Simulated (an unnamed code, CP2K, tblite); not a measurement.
**Random packing of 36SiO2-27SiC-38C (mol %) (89 atoms): one structure in several programs**

Wanted: errors of other methods on random packing of 36SiO2-27SiC-38C (mol %) (89 atoms). A plane-wave run serves as the reference.

Program: the unnamed code. Level of theory: Kohn-Sham DFT, PBE, PAW, plane waves. Results are calculated unless marked as measured.

## 1. Set-up

The cell holds 89 atoms: 28 Si, 32 O and 29 C. Cell: a = 10.100 Å, b = 10.100 Å, c = 10.100 Å, α = 90.0°, β = 90.0°, γ = 90.0°. 89 atoms (28 Si, 32 O, 29 C) packed at random in a cube at 2.65 g/cm³ and pushed apart as soft spheres, cations and anions kept from their own kind; a start for melting by ab initio MD, not an equilibrated structure. Then every atom was moved at random, 0.03 Å r.m.s. a Cartesian component.

## 2. Reference: unnamed code, plane waves

The PAW files are the set soft_2.

Input file input.yaml:

```yaml
crystal:
  lattice:
    - [10.0999, 0.0, 0.0]
    - [0.0, 10.0999, 0.0]
    - [0.0, 0.0, 10.0999]
  atoms:
    - { symbol: Si, position: [0.14996, 0.12161, 0.76106] }
    - { symbol: Si, position: [0.53397, 0.54796, 0.28919] }
    - { symbol: Si, position: [0.82669, 0.61392, 0.11291] }
    - { symbol: Si, position: [0.04099, 0.70189, 0.66744] }
    [... 79 atom lines left out ...]
    - { symbol: C, position: [0.94206, 0.30508, 0.2255] }
    - { symbol: C, position: [0.91599, 0.79643, 0.04604] }
    - { symbol: C, position: [0.20068, 0.64113, 0.80491] }
    - { symbol: C, position: [0.44024, 0.39456, 0.69861] }
    - { symbol: C, position: [0.35072, 0.9877, 0.01078] }
    - { symbol: C, position: [0.76964, 0.36037, 0.93435] }
kpoints:
  mp_grid: { grid: [1, 1, 1] }
hamiltonian:
  xc: pbe
scf:
  occupations: { method: fermi_dirac, width: 0.05 }
output:
  forces: true
  eigenvalues: true
  populations: true
  stress: true
```

Launch:

```bash
$ dft run input.yaml --threads 4 --pin off --max-ram 8192MiB --backend cpu --events-out ev --progress --plain --runs-dir out
```

The program printed:

```text
[...]
Pseudopotentials: kind: paw
Pseudopotential: Si, paw, valence charge 4, recommended cutoff 420 eV (normal), Si.paw
Pseudopotential: O, paw, valence charge 6, recommended cutoff 420 eV (normal), O.paw
Pseudopotential: C, paw, valence charge 4, recommended cutoff 420 eV (normal), C.paw
[... 5 lines on functional and potentials left out ...]
Crystal: 89 atoms, lattice volume = 1030.270 Å³
Basis set: ecut = 420 eV, 20005 PW (Γ), exchange–correlation on 144×144×144 points (8 copies of the dense FFT grid, shifted against one another)
Bands: 299, of which v1, the nominal top of the filled ones, is band 210 counted from 1 (209 counted from 0)
Symmetry: 1 space group operations
Space group: P1 (ITA 1), of the structure as read, at distance tolerance 1.0e-4 Å
k-points: 1
[... 7 lines on functional and potentials left out ...]
Initial density: superposition of atomic densities (neutral atoms: chi_scale 0, normalization atom), corrected by the library's trained network
Initial wavefunctions: pseudopotential atomic-orbital guess
[...]
SCF iter   1: F=—  HF=-43055.468454 eV  |F-HF|=—  |Δ(HF+E_count)|=         —  Δρ=1.35e-2  dr2=3.69e0  ethr=1.77e-3  ⟨swp⟩=6.0  Hψ=1217  notcnv=0  defer=41
preconditioner: auto → Kerker (q_TF=auto, 2.349 Å⁻¹)  [metal: Δε(μ)=0.083 eV  Ē_g=10.577 eV  σ=0.050 eV  W_gap=0.39  n_scr=250 (ndim 8)  ℏωp=23.6 eV  f_vac=0.000  D(μ)=30.90/eV (n_scr^D=250)]
[...]
SCF iter   9: F=—  HF=-43055.072197 eV  |F-HF|=—  |Δ(HF+E_count)|=   7.66e-8  Δρ=3.31e-6  dr2=2.04e-7  ethr=3.61e-10  ⟨swp⟩=2.0  Hψ=450  notcnv=0  defer=57
SCF iter  10: F=-43055.072197 eV  HF=-43055.072197 eV  |F-HF|=9.95e-9  |Δ(HF+E_count)|=   1.18e-8  Δρ=1.13e-6  dr2=2.35e-8  ethr=2.38e-11  ⟨swp⟩=11.0  Hψ=1480  notcnv=0
SCF 1 converged in 10 iterations: F = -43055.072197 eV  dr2 = 2.35e-8
[...]
SCF converged after 10 iterations
Free energy (F): -43055.072197 eV
Harris-Foulkes:  -43055.072197 eV  (|F-HF|=9.95e-9)
Internal energy: -43054.769132 eV  (E = F + TS)
E sigma→0 (E₀):  -43054.920664 eV
Entropy (-TS):   -0.303065 eV (-3.405 meV/atom)
Fermi energy:    7.211566 eV
--- Per-component energies (eV) ---
[...]
Σ components = -43055.072197   (vs F -43055.072197, Δ=0.00e0)
--- Forces (eV/Å), atoms counted from 1 ---
  atom   1  Si     0.10424863    -0.82400602    -0.01193579
  atom   2  Si    -0.15259147    -2.83870580    -0.99091610
  atom   3  Si    -1.45546966     0.50295577     2.88166030
  atom   4  Si     1.57174384     0.55842073    -1.88990521
[...]
atom  89  C     -0.03770841    -1.07663479    -0.66911037
  max |Σ_I F_I| component: 7.68e-5 eV/Å
--- Stress (GPa, compression-positive) ---
       -3.116898      -1.797257       3.703194
       -1.797256      -3.705843      -0.344586
        3.703194      -0.344586      -4.459501
  P = ⅓ Tr σ = -3.7607 GPa (-37.607 kbar)
--- Band table (eV) ---
  k-point 0: bands = ["-17.6122", "-16.8485", "-16.2742", "-16.1728", [... 283 levels ...], "11.8176", "11.8966", "11.9716", "11.9964", "12.0630", "12.1394", "12.1760", "12.2557", "12.3294", "12.3750", "12.4758", "12.5116"]
--- Löwdin populations: 89 sites ---
  site symbol       q [e]
     0     Si      3.3227
     1     Si      3.1146
     2     Si      3.0911
[...]
88      C      4.4604
  spilling = 0.010459 (of n_electrons = 420.000000)
```

Wall time 21 s (4 threads of Arm Neoverse N1, shared host); peak memory 1.2 GiB; 79 s of CPU time.

The column dr2 measures how far the density is from self-consistency, as an energy; F and HF (Harris–Foulkes) agree once it is small.

Numbers from this run:

```
free energy                             : -43055.0722 eV
free energy per atom                    : -483.7649 eV/atom
SCF cycles                              : 10
pressure                                : -3.761 GPa
r.m.s. force component                  : 1.582 eV/Å
longest force                           : 7.762 eV/Å
Fermi energy                            : 7.212 eV
levels partly filled by over 2 per cent : 8
spilling of the projection              : 0.01046
```

Length of the force by element:

| element | coordination | atoms | mean length of the force (eV/Å) | spread | least | most |
| --- | --- | --- | --- | --- | --- | --- |
| C | all | 29 | 2.37 | 1.16 | 0.753 | 5.07 |
| O | all | 32 | 2.82 | 1.46 | 0.876 | 7.76 |
| Si | all | 28 | 2.07 | 0.946 | 0.627 | 4.16 |

Löwdin charges by element (they lack the spilled electrons, 0.049 e an atom on average):

| element | coordination | atoms | mean charge (e) | spread | least | most |
| --- | --- | --- | --- | --- | --- | --- |
| C | all | 29 | -0.110 | 0.186 | -0.518 | 0.189 |
| O | all | 32 | -0.433 | 0.158 | -0.688 | -0.0932 |
| Si | all | 28 | 0.765 | 0.150 | 0.356 | 1.04 |

The levels nearest the highest filled one (over half full), pooled over k-points and spins:

| level less the highest filled one (eV) | occupation |
| --- | --- |
| -0.316 | 2.00 |
| -0.238 | 1.99 |
| -0.172 | 1.97 |
| -0.0956 | 1.85 |
| -0.064 | 1.73 |
| 0 | 1.29 |
| 0.0741 | 0.582 |
| 0.106 | 0.358 |
| 0.163 | 0.131 |
| 0.210 | 0.052 |
| 0.219 | 0.044 |
| 0.296 | 0.01 |

The run ends at a pressure of -3.76 GPa, with forces up to 7.8 eV/Å.

## 3. Structure statistics

Density 2.65 g/cm³, 11.58 Å³ an atom.

g(r), total and by pair (bins of 0.2 Å):

| r (Å) | total | O-O | O-C | O-Si | C-C | C-Si | Si-Si |
| --- | --- | --- | --- | --- | --- | --- | --- |
| 1.20 | 0.06 | 0.00 | 0.27 | 0.00 | 0.00 | 0.00 | 0.00 |
| 1.40 | 0.48 | 0.00 | 2.04 | 0.00 | 0.00 | 0.00 | 0.00 |
| 1.60 | 0.51 | 0.00 | 1.41 | 0.81 | 0.00 | 0.00 | 0.00 |
| 1.80 | 1.00 | 0.00 | 1.33 | 3.05 | 0.00 | 0.00 | 0.00 |
| 2.00 | 0.57 | 0.00 | 0.82 | 1.25 | 0.72 | 0.12 | 0.00 |
| 2.20 | 1.38 | 0.65 | 1.36 | 1.32 | 1.54 | 2.53 | 0.00 |
| 2.40 | 0.96 | 1.41 | 0.38 | 1.12 | 1.90 | 0.87 | 0.51 |
| 2.60 | 1.32 | 1.64 | 1.10 | 0.88 | 1.30 | 1.11 | 2.85 |
| 2.80 | 0.97 | 0.81 | 0.84 | 0.82 | 0.62 | 1.50 | 1.05 |
| 3.00 | 1.02 | 0.88 | 1.14 | 0.81 | 0.54 | 1.18 | 1.59 |
| 3.20 | 1.07 | 1.10 | 1.49 | 0.72 | 0.66 | 1.13 | 1.12 |
| 3.40 | 0.99 | 1.39 | 1.03 | 0.87 | 1.28 | 0.79 | 0.72 |
| 3.60 | 0.97 | 0.87 | 0.88 | 1.09 | 0.97 | 1.07 | 0.89 |
| 3.80 | 0.97 | 0.89 | 0.89 | 0.76 | 1.15 | 1.09 | 1.31 |
| 4.00 | 0.98 | 1.20 | 0.74 | 1.03 | 1.34 | 0.85 | 1.06 |
| 4.20 | 1.00 | 1.10 | 1.10 | 1.02 | 0.99 | 0.98 | 0.59 |
| 4.40 | 0.92 | 0.83 | 1.02 | 0.98 | 0.96 | 0.76 | 0.97 |
| 4.60 | 1.06 | 1.17 | 1.04 | 1.28 | 0.88 | 1.00 | 0.84 |
| 4.80 | 0.91 | 0.74 | 0.88 | 0.84 | 1.10 | 0.83 | 1.37 |

## 4. What was run beside it

The programs:
- CP2K 2026.2: Gaussian basis with GTH pseudopotentials and a plane-wave density; labels give functional, basis (MOLOPT sets; SR short-range, UZH the newer set with its own potentials), grid cutoff/relative cutoff and solver (OT: orbital transformation; TRS4, TC2, SIGN: linear-scaling purification with its sparsity filter), or its built-in tight binding.
- tblite 0.8.0: extended tight binding, driven from Python.

All use the same cell and atoms; the electronic-structure runs use the same k-mesh, and an electronic temperature of 580 K (0.05 eV) where levels are smeared.

Differences are against the plane-wave reference, forces as r.m.s. over components; share is that over the reference's r.m.s. force, slope the least-squares factor from reference forces to these. Total energies of different programs have different zeros and aren't compared.

| run | Δ force, r.m.s. (meV/Å) | share (%) | slope | Δ pressure (GPa) | cores | CPU time | memory (GiB) |
| --- | --- | --- | --- | --- | --- | --- | --- |
| reference | - | - | - | - | 4 | 79 s | 1.2 |
| CP2K BLYP, DZVP-MOLOPT-SR, 600/50 Ry, diagonalisation | 197 | 12.5 | 1.020 | 5.90 | 4 | - | - |
| CP2K PBE, DZVP-MOLOPT-SR, 420/50 Ry, diagonalisation (coarse) | 143 | 9.01 | 1.014 | 0.175 | 2 | - | - |
| CP2K PBE, DZVP-MOLOPT-SR, 600/50 Ry, diagonalisation | 131 | 8.31 | 1.008 | 0.156 | 4 | - | - |
| CP2K PBE, DZVP-MOLOPT-SR, 840/50 Ry, diagonalisation | 128 | 8.07 | 1.007 | 0.153 | 4 | - | - |
| CP2K PBE, SZV-MOLOPT-SR, 600/50 Ry, diagonalisation (coarse) | 1767 | 112 | 0.908 | 24.0 | 1 | - | - |
| tblite GFN2-xTB | 1047 | 66.2 | 1.049 | -10.7 | 1 | - | - |

Rows marked coarse were listed beforehand as settings not expected to be converged; some can still land near the reference.

CPU time is summed over cores on a shared host, where runs went side by side, so it is rough.

Runs without a result: CP2K GFN1-xTB, diagonalisation (not converged, the SCF not settling).

Mean charges by element (e), by run and scheme:

| run | scheme | Si | O | C |
| --- | --- | --- | --- | --- |
| reference | Löwdin | +0.77 | -0.43 | -0.11 |
| CP2K BLYP, DZVP-MOLOPT-SR, 600/50 Ry, diagonalisation | Mulliken | +0.30 | -0.34 | +0.08 |
| CP2K BLYP, DZVP-MOLOPT-SR, 600/50 Ry, diagonalisation | Hirshfeld | +0.23 | -0.19 | -0.01 |
| CP2K PBE, DZVP-MOLOPT-SR, 420/50 Ry, diagonalisation | Mulliken | +0.25 | -0.30 | +0.09 |
| CP2K PBE, DZVP-MOLOPT-SR, 420/50 Ry, diagonalisation | Hirshfeld | +0.21 | -0.18 | -0.01 |
| CP2K PBE, DZVP-MOLOPT-SR, 600/50 Ry, diagonalisation | Mulliken | +0.25 | -0.30 | +0.09 |
| CP2K PBE, DZVP-MOLOPT-SR, 600/50 Ry, diagonalisation | Hirshfeld | +0.21 | -0.18 | -0.01 |
| CP2K PBE, DZVP-MOLOPT-SR, 840/50 Ry, diagonalisation | Mulliken | +0.25 | -0.30 | +0.09 |
| CP2K PBE, DZVP-MOLOPT-SR, 840/50 Ry, diagonalisation | Hirshfeld | +0.21 | -0.18 | -0.01 |
| tblite GFN2-xTB | Mulliken | +0.47 | -0.35 | -0.06 |

The reference's Löwdin charges lack the electrons that the projection spills, 0.049 e an atom on average.

Within one program, basis, potentials and functional, energies share a zero. Each run against its twin at the usual cutoff or grid and solver:

| run | twin | Δ energy (meV/atom) | Δ force, r.m.s. (meV/Å) |
| --- | --- | --- | --- |
| CP2K PBE, DZVP-MOLOPT-SR, 420/50 Ry, diagonalisation | DZVP-MOLOPT-SR, 600/50 Ry, diagonalisation | -0.406 | 69.0 |
| CP2K PBE, DZVP-MOLOPT-SR, 840/50 Ry, diagonalisation | DZVP-MOLOPT-SR, 600/50 Ry, diagonalisation | 0.0774 | 29.5 |

## 5. What came out

- reference r.m.s. force component: 1.58 eV/Å
- nearest in forces: CP2K PBE, DZVP-MOLOPT-SR, 840/50 Ry, diagonalisation, 8.1 %
- farthest in forces: CP2K PBE, SZV-MOLOPT-SR, 600/50 Ry, diagonalisation (coarse), 112 %

What this shows: The PBE runs in local orbitals, coarse settings apart, differ by 8.1 % (CP2K PBE, DZVP-MOLOPT-SR, 840/50 Ry, diagonalisation) to 8.3 % (CP2K PBE, DZVP-MOLOPT-SR, 600/50 Ry, diagonalisation); basis, grid and potentials can all enter. Tight binding differs by 66 % (tblite GFN2-xTB); it is another model, with fitted parameters of its own, and the xTB methods hold dispersion. Rows with another functional or a dispersion term differ by 12 % (CP2K BLYP, DZVP-MOLOPT-SR, 600/50 Ry, diagonalisation), which mixes the change of model with differences of basis and potentials. Runs with settings chosen to be coarse differ by 9.0 % (CP2K PBE, DZVP-MOLOPT-SR, 420/50 Ry, diagonalisation) to 112 % (CP2K PBE, SZV-MOLOPT-SR, 600/50 Ry, diagonalisation), their programs' other errors included. tblite GFN2-xTB: at 66 %, too far off to be of use; its pressure misses by -10.7 GPa. In pressure, CP2K PBE, SZV-MOLOPT-SR, 600/50 Ry, diagonalisation misses by +24.0 GPa, at the same functional. Charges hang on model, scheme and program or settings: among these rows the mean for Si runs from +0.21 to +0.77 e. In the reference: counting bands leaves a spacing of only 0.074 eV (at Γ alone), which the smearing bridges: 8 levels are partly filled by over 2 %, so a gap, if any, is small at this level. In the reference: mean Löwdin charges: C -0.11, O -0.43, Si +0.77 e (they miss 1.0 % of the electrons, so they add up to more than the cell's charge). Periodic xTB results under one method name differ between programs and library versions. The reference's pressure of -3.8 GPa belongs to a cell and atoms that aren't relaxed at this level. The electronic-structure runs sample only Γ, in a cell whose shortest periodic width is 10 Å, which is coarse for a cell with partly filled levels.

[Also dropped from logs without a mark: logging warnings of Python, and SIESTA's first energy breakdown and zero terms.]

[Logs are printed without paths, hosts, clocks, repeated set-up lines and the standing remarks that a program may print on its own settings, such as how far it seeks lower states.]

[Hosts, paths, dates, database ids (printed as entryN), source tags and the programs' standing remarks are cut or masked in the printed files.]
